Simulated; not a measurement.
**One crystal, many levels of theory: MoS2/MoS2 (multilayer of trigonal-prismatic sheets)**

Which level of theory is worth its cost for the gap of MoS2/MoS2 (multilayer of trigonal-prismatic sheets)?

Method: density functionals, hybrids and G0W0, plane waves, PAW.

Most raw output is cut from this account.

### Step 1. Set-up

The cell holds 6 atoms: 2 Mo and 4 S. Cell: a = 3.152 Å, b = 3.152 Å, c = 41.600 Å, α = 90.0°, β = 90.0°, γ = 120.0°. Regions: layer 1 (MoS2), 3 atoms (1 Mo and 2 S); layer 2 (MoS2), 3 atoms (1 Mo and 2 S). Vacuum lies along c.

The structure was relaxed with PBE-D3(BJ). The runs that relaxed it are not among those shown. The default PAW set here is soft_2. Its files were made with PBE. The Coulomb interaction is cut off across the vacuum.

### Step 2. PBE on the 9×9×1 mesh

Levels along a band path, at the cheap level, show where the edges lie and whether the meshes to come will hold them.

This step: DFT, PBE, plane waves, PAW.

File input.yaml:

```yaml
crystal:
  lattice:
    - [3.1517644627, 0.0, 0.0]
    - [-1.5758822313, 2.7295080914, 0.0]
    - [0.0, 0.0, 41.6]
  atoms:
    - { symbol: Mo, position: [0.3333333333, 0.6666666667, 0.4271354801] }
    - { symbol: S, position: [0.6666666667, 0.3333333333, 0.4647836221] }
    - { symbol: S, position: [0.6666666667, 0.3333333333, 0.3894521398] }
    - { symbol: Mo, position: [0.6666666667, 0.3333333333, 0.5728645199] }
    - { symbol: S, position: [0.3333333333, 0.6666666667, 0.6105478602] }
    - { symbol: S, position: [0.3333333333, 0.6666666667, 0.5352163779] }
  periodic: [true, true, false]
kpoints:
  mp_grid: { grid: [9, 9, 1] }
  band_path:
    path:
      - [0, 0, 0]
      - [0.5, 0, 0]
      - [0.3333333333333, 0.3333333333333, 0]
      - [0, 0, 0]
    npoints: 10
hamiltonian:
  xc: pbe
scf:
  occupations: { method: fermi_dirac, width: 0.02 }
  n_extra_bands: 6
output:
  eigenvalues: true
  write_density: true
  write_potential: true
  elf: true
  volumetric_format: npy
```

The run is started by

```console
dft run input.yaml --threads 3 --pin off --max-ram 92160MiB --backend cuda --events-out ev --progress --plain --runs-dir out --devices 1 --max-vram 13GiB  # rebuilt from the run's record
```

Run time: 10 s. Hardware: 1 × NVIDIA H100 80GB HBM3 (shared by 6 runs) with 3 threads of AMD EPYC 7R13 (Zen 3), shared host; peak memory 0.99 GiB; 12 s of CPU time.

Numbers from this step:

```yaml
filled_bands: 26
gap: 1.214 eV
valence_top_at: Γ
conduction_bottom_at: k = (0.167, 0.167, 0.000)
least_direct_gap: 1.743 eV
cell_height: 41.60 Å
thickness_between_outer_atoms: 9.198 Å
ionisation_potential_top_face: 5.427 eV
electron_affinity_top_face: 4.213 eV
```

The gap is indirect, with the least direct gap 0.53 eV higher.

### Step 3. PBE+SOC on the 9×9×1 mesh

The many-body steps leave out spin-orbit coupling, so its effect is taken from a two-component run, with twice the bands.

This step: DFT, PBE with spin-orbit coupling, plane waves, PAW.

Edit input.yaml of step 2 so:

```diff
@@ -17,7 +17,7 @@
     path:
-      - [0, 0, 0]
-      - [0.5, 0, 0]
-      - [0.3333333333333, 0.3333333333333, 0]
-      - [0, 0, 0]
-    npoints: 10
+      - [0.0, 0.0, 0.0]
+      - [0.5, 0.0, 0.0]
+      - [0.3333333333, 0.3333333333, 0.0]
+      - [0.1666666667, 0.1666666667, 0.0]
+    npoints: 1
 hamiltonian:
@@ -26,3 +26,6 @@
   occupations: { method: fermi_dirac, width: 0.02 }
-  n_extra_bands: 6
+  n_extra_bands: 12
+magnetization:
+  noncollinear: true
+  spin_orbit: true
 output:
```

Wall time 9.3 s (1 × NVIDIA H100 80GB HBM3 (shared by 6 runs) with 3 threads); peak memory 1.2 GiB; 20 s of CPU time.

This step gave:

- gap: 1.207 eV
- valence top at: Γ
- conduction bottom at: k = (0.167, 0.167, 0.000)
- least direct gap: 1.700 eV
- cell height: 41.60 Å
- thickness between outer atoms: 9.198 Å
- ionisation potential (top face): 5.423 eV
- electron affinity (top face): 4.216 eV

The gap stands −0.01 eV against PBE.

### Step 4. HSE06 on the 9×9×1 mesh

The screened hybrid is the usual rung above semilocal functionals: a quarter of exact exchange, cut off beyond a few ångström.

This step: DFT, HSE06, plane waves, PAW.

Edit input.yaml of step 3 so:

```diff
@@ -23,9 +23,6 @@
 hamiltonian:
-  xc: pbe
+  xc: hse06
 scf:
-  occupations: { method: fermi_dirac, width: 0.02 }
-  n_extra_bands: 12
-magnetization:
-  noncollinear: true
-  spin_orbit: true
+  occupations: { method: fixed }
+  n_extra_bands: 6
 output:
```

Wall time 27 s (1 × NVIDIA H100 80GB HBM3 (shared by 6 runs) with 3 threads); peak memory 1.9 GiB.

This step gave:

```yaml
gap: 1.786 eV
valence_top_at: Γ
conduction_bottom_at: K
least_direct_gap: 2.213 eV
ionisation_potential_top_face: 5.877 eV
electron_affinity_top_face: 4.091 eV
```

The gap stands +0.57 eV against PBE, and the conduction bottom moves to (0.333, 0.333, 0.000).

### Step 5. G0W0@PBE, 9×9×1 mesh, 475 empty bands, screening to 70 eV

G0W0 replaces the xc potential by the self-energy, built once from these orbitals. Only a window of levels is corrected, while the sums run over the empty bands that the input names.

This step: G0W0 on PBE, plane waves, PAW.

Edit input.yaml of step 4 so:

```diff
@@ -15,19 +15,12 @@
   mp_grid: { grid: [9, 9, 1] }
-  band_path:
-    path:
-      - [0.0, 0.0, 0.0]
-      - [0.5, 0.0, 0.0]
-      - [0.3333333333, 0.3333333333, 0.0]
-      - [0.1666666667, 0.1666666667, 0.0]
-    npoints: 1
 hamiltonian:
-  xc: hse06
+  xc: pbe
 scf:
   occupations: { method: fixed }
-  n_extra_bands: 6
-output:
-  eigenvalues: true
-  write_density: true
-  write_potential: true
-  elf: true
-  volumetric_format: npy
+  convergence: { dr2_threshold: 1.0e-10 }
+gw:
+  n_empty_bands: 475
+  ecut_chi: 70.0
+  qp_bands: [v2, c2]
+  qp_kpoints: band_edges
+  screening: { model: contour_deformation }
```

The job ended after 2 min (1 × NVIDIA H100 80GB HBM3 (shared by 6 runs) with 3 threads; peak memory 2.5 GiB).

Numbers from this step:

| Property | Result |
| --- | --- |
| bands summed | 501 |
| plane waves in the screening matrix | 465 |
| G0W0 gap on the mesh | 1.836 eV |
| k of the valence top | 0, 0, 0 |
| k of the conduction bottom | 0.1111, 0.2222, 0 |
| starting gap on the mesh | 1.285 eV |
| least direct G0W0 gap on the computed points | 2.348 eV |

The gap on the mesh goes from 1.29 eV to 1.84 eV, a correction of +0.55 eV. Between the two edge states, bare exchange in place of the xc potential would open the gap by 5.04 eV, and correlation takes back 4.49 eV. The start differs from the 1.21 eV found before because this mesh misses an edge.

### Step 6. The ladder

Times are wall times on 1 × NVIDIA H100 80GB HBM3 (shared by 6 runs) with 3 threads of AMD EPYC 7R13 (Zen 3), shared host, good to a factor of about two. G0W0 rows are gaps on the mesh, lowered by the amount that the mesh misses the start's edges, a rough step that assumes the same correction there, and left as they are where G0W0 moved an edge. Each GW time includes its own self-consistent start, and the row with a band path holds that path's cost.

```tsv
level	mesh	empty bands, cutoff	gap (eV)	least direct gap (eV)	time
PBE	9×9×1	-	1.21	1.74	10 s
PBE+SOC	9×9×1	-	1.21	1.70	9.3 s
HSE06	9×9×1	-	1.79	2.21	27 s
G0W0@PBE	9×9×1	475, 70 eV	1.76	-	2 min
```

### Step 7. Outcome

| Quantity | Value |
| --- | --- |
| PBE | 1.21 eV |
| PBE+SOC | 1.21 eV |
| HSE06 | 1.79 eV |
| G0W0@PBE | 1.76 eV (501 bands) |
| how G0W0 is read | gap on the mesh, lowered by the amount that the mesh misses the start's edges, a rough step that assumes the same correction there |
| known limits | not at the basis limit; coarse mesh for a sheet; no spin-orbit coupling |

What this shows: The lowest rung within 0.25 eV of G0W0@PBE is HSE06 (1.79 eV). Of the functionals, HSE06 lies nearest G0W0@PBE (+0.02 eV), at 0.22 times its time. Spin-orbit coupling changes the PBE gap by −0.006 eV; only rows marked SOC hold it. Bands and cutoff are finite, so the gap is not at the basis limit. The miss can reach some tenths of an eV and take either sign; the mesh is an error of its own. The mesh in the plane is coarse for a sheet; gap and any exciton binding can still move on denser ones.

[Paths, hosts, dates, memory and timing lines, banners, echoed tables and standing remarks are left out of the program output.]

[Logs are printed without paths, hosts, clocks, repeated set-up lines and the standing remarks that a program may print on its own settings, such as how far it seeks lower states.]

[Runs of the session that timed out or met a known fault of the program may be left out.]

[Cells called generated may have been cut or substituted from an entry of the Crystallography Open Database or the Materials Project.]

[Hosts, paths, dates, database ids (printed as entryN), source tags and the programs' standing remarks are cut or masked in the printed files.]
